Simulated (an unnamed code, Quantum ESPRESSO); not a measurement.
# honeycomb SbBi, 1 layer: biaxial strain by an ASE script, part 2 of 2

How do the band edges of honeycomb SbBi, 1 layer move against the vacuum when the sheet is stretched?

Quantum ESPRESSO 7.5; plane-wave DFT, PBE, GBRV ultrasoft pseudopotentials; geometry by the unnamed code with PAW datasets.

So far: Set-up; Relaxation with the unnamed code.

## 3. Running the series

Under ESM bc1 levels count from the vacuum, or from the mean of the two vacuum levels where the sheet has a dipole, so band edges at unlike strains can be compared.

Level of this step: plane-wave DFT, PBE, GBRV ultrasoft pseudopotentials (Quantum ESPRESSO 7.5).

Contents of run.py:

```python
import json
import numpy as np
from ase import Atoms
from ase.calculators.espresso import Espresso, EspressoProfile

profile = EspressoProfile(command='mpirun -n 2 pw.x -nk 2', pseudo_dir='../pseudo')
pseudopotentials = {'Bi': 'bi_pbe_v1.uspp.F.UPF', 'Sb': 'sb_pbe_v1.4.uspp.F.UPF'}
system = {'ecutwfc': 40, 'ecutrho': 200, 'occupations': 'smearing', 'smearing': 'fd', 'degauss': 0.002}


def calculator(name, kpts, **extra):
    data = dict(control=dict(tprnfor=True, verbosity='high', disk_io='none'),
                system=system | extra,
                electrons=dict(conv_thr=1e-09, mixing_beta=0.4, mixing_mode='plain',
                               electron_maxstep=100))
    return Espresso(profile=profile, directory=name, pseudopotentials=pseudopotentials, kpts=kpts, input_data=data)


def centre(atoms):
    z = atoms.positions[:, 2]
    atoms.positions[:, 2] -= (z.max() + z.min()) / 2  # ESM wants the slab about z = 0
    return atoms

sheet = Atoms(
    ['Bi', 'Sb'],
    scaled_positions=[
        [0.6666666667, 0.3333333333, 0.4498437993],
        [0.3333333333, 0.6666666667, 0.5501562007]],
    cell=[
        [4.246067354950, 0.000000000000, 0.000000000000],
        [-2.123033677475, 3.677202195567, 0.000000000000],
        [0.000000000000, 0.000000000000, 16.690000000000]],
    pbc=True)

rows = []
for strain in [-0.03, -0.015, 0.0, 0.015, 0.03]:
    atoms = sheet.copy()
    atoms.set_cell(sheet.cell.array * [[1 + strain], [1 + strain], [1]], scale_atoms=True)
    atoms = centre(atoms)
    atoms.calc = calculator(f's{strain:+.3f}', (12, 12, 1), assume_isolated='esm', esm_bc='bc1', nbnd=19)
    energy = atoms.get_potential_energy()
    levels = np.array([atoms.calc.get_eigenvalues(kpt=i) for i in range(len(atoms.calc.get_ibz_k_points()))])
    top, bottom = levels[:, 14].max(), levels[:, 15].min()
    direct = (levels[:, 15] - levels[:, 14]).min()
    rows.append([strain, energy, top, bottom, direct])
    print(f'strain {strain:+.3f}: E = {energy:.5f} eV, valence top {top:.3f}, conduction bottom {bottom:.3f}, '
          f'gap {bottom - top:.3f}, least direct gap {direct:.3f} eV')

x, energy, top, bottom, direct = np.array(rows).T
area = np.linalg.norm(np.cross(*sheet.cell[:2]))
stiffness = np.polyfit(x, energy, 2)[0] / area * 16.0218  # C11 + C12, heights clamped
print(f'valence and conduction edges move by {np.polyfit(x, top, 1)[0]:.2f} and {np.polyfit(x, bottom, 1)[0]:.2f} eV per unit biaxial strain')
print(f'C11 + C12 with clamped heights: {stiffness:.1f} N/m')
json.dump(dict(rows=rows, stiffness=stiffness), open('result.json', 'w'))
```

Launch:

```bash
> OMP_NUM_THREADS=1 python run.py
```

The program printed:

```text
strain -0.030: E = -5036.90575 eV, valence top -4.344, conduction bottom -3.358, gap 0.986, least direct gap 1.082 eV
strain -0.015: E = -5036.93623 eV, valence top -4.449, conduction bottom -3.429, gap 1.020, least direct gap 1.020 eV
strain +0.000: E = -5036.94459 eV, valence top -4.542, conduction bottom -3.578, gap 0.964, least direct gap 0.964 eV
strain +0.015: E = -5036.93345 eV, valence top -4.624, conduction bottom -3.711, gap 0.913, least direct gap 0.913 eV
strain +0.030: E = -5036.90480 eV, valence top -4.697, conduction bottom -3.829, gap 0.868, least direct gap 0.868 eV
valence and conduction edges move by -5.88 and -8.16 eV per unit biaxial strain
C11 + C12 with clamped heights: 44.9 N/m
```

The input that ASE wrote for the first run, and its log:

```
&CONTROL
   verbosity        = 'high'
   tprnfor          = .true.
   disk_io          = 'none'
   pseudo_dir       = '../pseudo'
/
&SYSTEM
   nbnd             = 19
   ecutwfc          = 40
   ecutrho          = 200
   occupations      = 'smearing'
   degauss          = 0.002
   smearing         = 'fd'
   assume_isolated  = 'esm'
   esm_bc           = 'bc1'
   ntyp             = 2
   nat              = 2
   ibrav            = 0
/
&ELECTRONS
   electron_maxstep = 100
   conv_thr         = 1e-09
   mixing_mode      = 'plain'
   mixing_beta      = 0.4
/
&IONS
/
&CELL
/
&FCP
/
&RISM
/
ATOMIC_SPECIES
Bi 208.9804 bi_pbe_v1.uspp.F.UPF
Sb 121.76 sb_pbe_v1.4.uspp.F.UPF

K_POINTS automatic
12 12 1  0 0 0

CELL_PARAMETERS angstrom
4.11868533430150 0.00000000000000 0.00000000000000
-2.05934266715075 3.56688612969999 0.00000000000000
0.00000000000000 0.00000000000000 16.69000000000000

ATOMIC_POSITIONS angstrom
Bi 2.0593426674 1.1889620431 -0.8371069897  
Sb -0.0000000002 2.3779240866 0.8371069897
```

```text
Program PWSCF v.7.5 starts
[citation notice left out]

     Parallel version (MPI & OpenMP), running on       2 processor cores
     Number of MPI processes:                 2
     Threads/MPI process:                     1

     MPI processes distributed on     1 nodes
[... 1 line left out ...]

Warning: card &CELL ignored
Warning: card &FCP ignored
Warning: card &RISM ignored

     Current dimensions of program PWSCF are:
     Max number of different atomic species (ntypx) = 10
     Max number of k-points (npk) =  40000
     Max angular momentum in pseudopotentials (lmaxx) =  4
     Message from routine setup:
     using ibrav=0 with symmetry is DISCOURAGED, use correct ibrav instead

     K-points division:     npool     =       2
     Subspace diagonalization in iterative solution of the eigenvalue problem:
     a serial algorithm will be used

     G-vector sticks info
     --------------------
     sticks:   dense  smooth     PW     G-vecs:    dense   smooth      PW
     Sum         847     673    199                79179    56599    9075

     Using Slab Decomposition

     bravais-lattice index     =            0
     lattice parameter (alat)  =       7.7832  a.u.
     unit-cell volume          =    1654.6296 (a.u.)^3
     number of atoms/cell      =            2
     number of atomic types    =            2
     number of electrons       =        30.00
     number of Kohn-Sham states=           19
     kinetic-energy cutoff     =      40.0000  Ry
     charge density cutoff     =     200.0000  Ry
     scf convergence threshold =      1.0E-09
     mixing beta               =       0.4000
     number of iterations used =            8  plain     mixing
     Exchange-correlation=  SLA  PW   PBX  PBC
                           (   1   4   3   4   0   0   0)

     Effective Screening Medium Method
     =================================
     Boundary Conditions: Vacuum-Slab-Vacuum
     total charge in unit cell        =   0.0000
     grid points for fit at edges     =        4

[... 10 lines left out ...]
     PseudoPot. # 1 for Bi read from file:
     ../pseudo/bi_pbe_v1.uspp.F.UPF
     Pseudo is Ultrasoft + core correction, Zval = 15.0
     Generated by new atomic code, or converted to UPF format
     Using radial grid of  899 points,  6 beta functions with:
                l(1) =   0
                l(2) =   0
                l(3) =   1
                l(4) =   1
                l(5) =   2
                l(6) =   2
     Q(r) pseudized with  6 coefficients,  rinner =    1.000   1.000   1.000
                                                       1.000   1.000

     PseudoPot. # 2 for Sb read from file:
     ../pseudo/sb_pbe_v1.4.uspp.F.UPF
     Pseudo is Ultrasoft + core correction, Zval = 15.0
     Generated by new atomic code, or converted to UPF format
     Using radial grid of  891 points,  6 beta functions with:
                l(1) =   0
[... 439 lines left out ...]
     estimated scf accuracy    <          3.6E-09 Ry

     iteration # 19     ecut=    40.00 Ry     beta= 0.40
[... 1 line left out ...]

[... 1 line left out ...]
------------------
[... 1 line left out ...]

     negative rho (up, down):  4.750E-02 0.000E+00

[... 1 line left out ...]

     End of self-consistent calculation

          k = 0.0000 0.0000 0.0000 (  7089 PWs)   bands (ev):

   -32.9920 -32.9920 -32.9523 -32.9523 -32.9348 -26.8989 -26.8989 -26.8524
   -26.8524 -26.8461 -16.7681 -11.7052  -5.3030  -4.3440  -4.3440  -3.2618
    -1.5849  -1.5848  -0.6983

     occupation numbers
     1.0000   1.0000   1.0000   1.0000   1.0000   1.0000   1.0000   1.0000
     1.0000   1.0000   1.0000   1.0000   1.0000   1.0000   1.0000   0.0000
     0.0000   0.0000   0.0000

[... 144 lines left out ...]

     the Fermi energy is    -3.8676 ev

!    total energy              =    -370.20577678 Ry
     estimated scf accuracy    <          1.3E-10 Ry
     smearing contrib. (-TS)   =      -0.00000000 Ry
     internal energy E=F+TS    =    -370.20577678 Ry

     The total energy is F=E-TS. E is the sum of the following terms:
     one-electron contribution =     317.22291591 Ry
     hartree contribution      =    -156.50665815 Ry
     xc contribution           =    -108.65368937 Ry
     ewald contribution        =    -422.26834517 Ry

     convergence has been achieved in  19 iterations

     negative rho (up, down):  4.750E-02 0.000E+00

     Forces acting on atoms (cartesian axes, Ry/au):

     atom    1 type  1   force =     0.00000000    0.00000000   -0.01866223
     atom    2 type  2   force =     0.00000000    0.00000000    0.01870409
     The non-local contrib.  to forces
     atom    1 type  1   force =     0.00000000   -0.00000000    0.46650191
     atom    2 type  2   force =     0.00000000    0.00000000   -0.49393164
     The ionic contribution  to forces
     atom    1 type  1   force =    -0.00000000    0.00000000  -46.85436666
     atom    2 type  2   force =     0.00000000   -0.00000000   46.85436666
     The local contribution  to forces
     atom    1 type  1   force =    -0.00000004    0.00000002   46.37403700
     atom    2 type  2   force =     0.00000004   -0.00000003  -46.33964588
     The core correction contribution to forces
     atom    1 type  1   force =    -0.00000000    0.00000000   -0.00478874
     atom    2 type  2   force =     0.00000000   -0.00000000   -0.00216110
     The Hubbard contrib.    to forces
     atom    1 type  1   force =     0.00000000    0.00000000    0.00000000
     atom    2 type  2   force =     0.00000000    0.00000000    0.00000000
     The SCF correction term to forces
     atom    1 type  1   force =    -0.00000000    0.00000000   -0.00004573
     atom    2 type  2   force =     0.00000000   -0.00000000    0.00007605

     Total force =     0.026422     Total SCF correction =     0.000089
     Message from routine punch:
     Nothing written, as per user request (disk_io='none')

[... 1 line left out ...]

[... 1 line left out ...]

[... 1 line left out ...]

[... 3 lines left out ...]

[... 1 line left out ...]

[... 2 lines left out ...]

[... 1 line left out ...]

[... 1 line left out ...]

=------------------------------------------------------------------------------=
   JOB DONE.
=------------------------------------------------------------------------------=
```

This step gave:

- biaxial stiffness: 44.88 N/m

The band edge from the vacuum level by biaxial strain:

```tsv
biaxial strain (%)	valence top (eV)	conduction bottom (eV)
-3.00	-4.34	-3.36
-1.50	-4.45	-3.43
0.00	-4.54	-3.58
1.50	-4.62	-3.71
3.00	-4.70	-3.83
```

Table of gap by biaxial strain:

```tsv
biaxial strain (%)	on the mesh (eV)	least direct (eV)
-3.00	0.986	1.08
-1.50	1.02	1.02
0.00	0.964	0.964
1.50	0.913	0.913
3.00	0.868	0.868
```

The energy over the lowest by biaxial strain:

```tsv
biaxial strain (%)	energy over the lowest (meV)
-3.00	38.8
-1.50	8.35
0.00	0
1.50	11.1
3.00	39.8
```

## 4. The script: vdW-DF-cx, GBRV ultrasoft

Level of this step: plane-wave DFT, vdW-DF-cx, GBRV ultrasoft pseudopotentials made under PBE (Quantum ESPRESSO 7.5). input_dft overrides the functional of the files.

run.py, as its differences from the input of step 3:

```diff
@@ -7,3 +7,3 @@
 pseudopotentials = {'Bi': 'bi_pbe_v1.uspp.F.UPF', 'Sb': 'sb_pbe_v1.4.uspp.F.UPF'}
-system = {'ecutwfc': 40, 'ecutrho': 200, 'occupations': 'smearing', 'smearing': 'fd', 'degauss': 0.002}
+system = {'ecutwfc': 40, 'ecutrho': 200, 'input_dft': 'vdw-df-cx', 'occupations': 'smearing', 'smearing': 'fd', 'degauss': 0.002}
```

Launch:

```bash
> OMP_NUM_THREADS=1 python run.py
```

The program printed:

```text
strain -0.030: E = -5027.75852 eV, valence top -4.480, conduction bottom -3.478, gap 1.002, least direct gap 1.068 eV
strain -0.015: E = -5027.76425 eV, valence top -4.582, conduction bottom -3.573, gap 1.010, least direct gap 1.010 eV
strain +0.000: E = -5027.74907 eV, valence top -4.673, conduction bottom -3.716, gap 0.956, least direct gap 0.956 eV
strain +0.015: E = -5027.71540 eV, valence top -4.753, conduction bottom -3.845, gap 0.908, least direct gap 0.908 eV
strain +0.030: E = -5027.66529 eV, valence top -4.823, conduction bottom -3.959, gap 0.864, least direct gap 0.864 eV
valence and conduction edges move by -5.71 and -8.22 eV per unit biaxial strain
C11 + C12 with clamped heights: 42.4 N/m
```

Numbers from this step:

* biaxial stiffness: 42.40 N/m

The band edge from the vacuum level by biaxial strain:

```tsv
biaxial strain (%)	valence top (eV)	conduction bottom (eV)
-3.00	-4.48	-3.48
-1.50	-4.58	-3.57
0.00	-4.67	-3.72
1.50	-4.75	-3.85
3.00	-4.82	-3.96
```

Gap against biaxial strain:

```tsv
biaxial strain (%)	on the mesh (eV)	least direct (eV)
-3.00	1.00	1.07
-1.50	1.01	1.01
0.00	0.956	0.956
1.50	0.908	0.908
3.00	0.864	0.864
```

The energy over the lowest by biaxial strain:

```tsv
biaxial strain (%)	energy over the lowest (meV)
-3.00	5.73
-1.50	0
0.00	15.2
1.50	48.9
3.00	99.0
```

## 5. The arithmetic

Under equal strain ε in the plane, E = A (C11 + C12) ε². From the points at ±1.5 %: d²E/dε² = (8.35 + 11.14 − 2 × 0.00) meV / 0.015² = 87 eV, and 87/(2 × 15.614 Å²) × 16.02 = 44 N/m.

## 6. Results

```json
{
 "C11 + C12, heights clamped, PBE, GBRV ultrasoft": "45 N/m",
 "gap on the mesh at zero strain, PBE, GBRV ultrasoft": "0.96 eV",
 "valence top below the mean of the two vacuum levels at zero strain, PBE, GBRV ultrasoft": "4.54 eV",
 "shift of the valence top per unit biaxial strain, PBE, GBRV ultrasoft": "-5.9 eV",
 "C11 + C12, heights clamped, vdW-DF-cx, GBRV ultrasoft (made under PBE)": "42 N/m",
 "gap on the mesh at zero strain, vdW-DF-cx, GBRV ultrasoft (made under PBE)": "0.96 eV",
 "valence top below the mean of the two vacuum levels at zero strain, vdW-DF-cx, GBRV ultrasoft (made under PBE)": "4.67 eV",
 "shift of the valence top per unit biaxial strain, vdW-DF-cx, GBRV ultrasoft (made under PBE)": "-5.7 eV"
}
```

**Reading.** The sheet's biaxial stiffness comes to 45 N/m and its gap at zero strain to 0.96 eV (PBE, GBRV ultrasoft). From −3 % to +3 % the gap on the mesh goes from 0.99 to 0.87 eV, through a peak of 1.02 eV; it is direct at some strains and indirect at others. The conduction bottom bends along the series, so the script's straight-line slope describes it poorly. Heights are clamped under strain, which makes a sheet with several atomic planes too stiff. Zero strain is the PBE cell; under vdW-DF-cx the energy is lowest near -1.9 %, so its stiffness is taken away from its own minimum. Semilocal gaps are too small. The sheet carries a dipole, so the two faces have unlike vacuum levels and the zero lies between them. Spin-orbit coupling is left out; depending on the atoms that carry the levels of interest, it can split and shift them by tenths of an eV to an eV or more.

[Logs are printed without paths, hosts, clocks, repeated set-up lines and the standing remarks that a program may print on its own settings, such as how far it seeks lower states.]

[Hosts, paths, dates, database ids (printed as entryN), source tags and the programs' standing remarks are cut or masked in the printed files.]

[Maps of the electrostatic potential energy from the unnamed code leave out the sawtooth potential of an applied field or a dipole correction, so their vacuum need not be flat; planar profiles and work functions include it.]
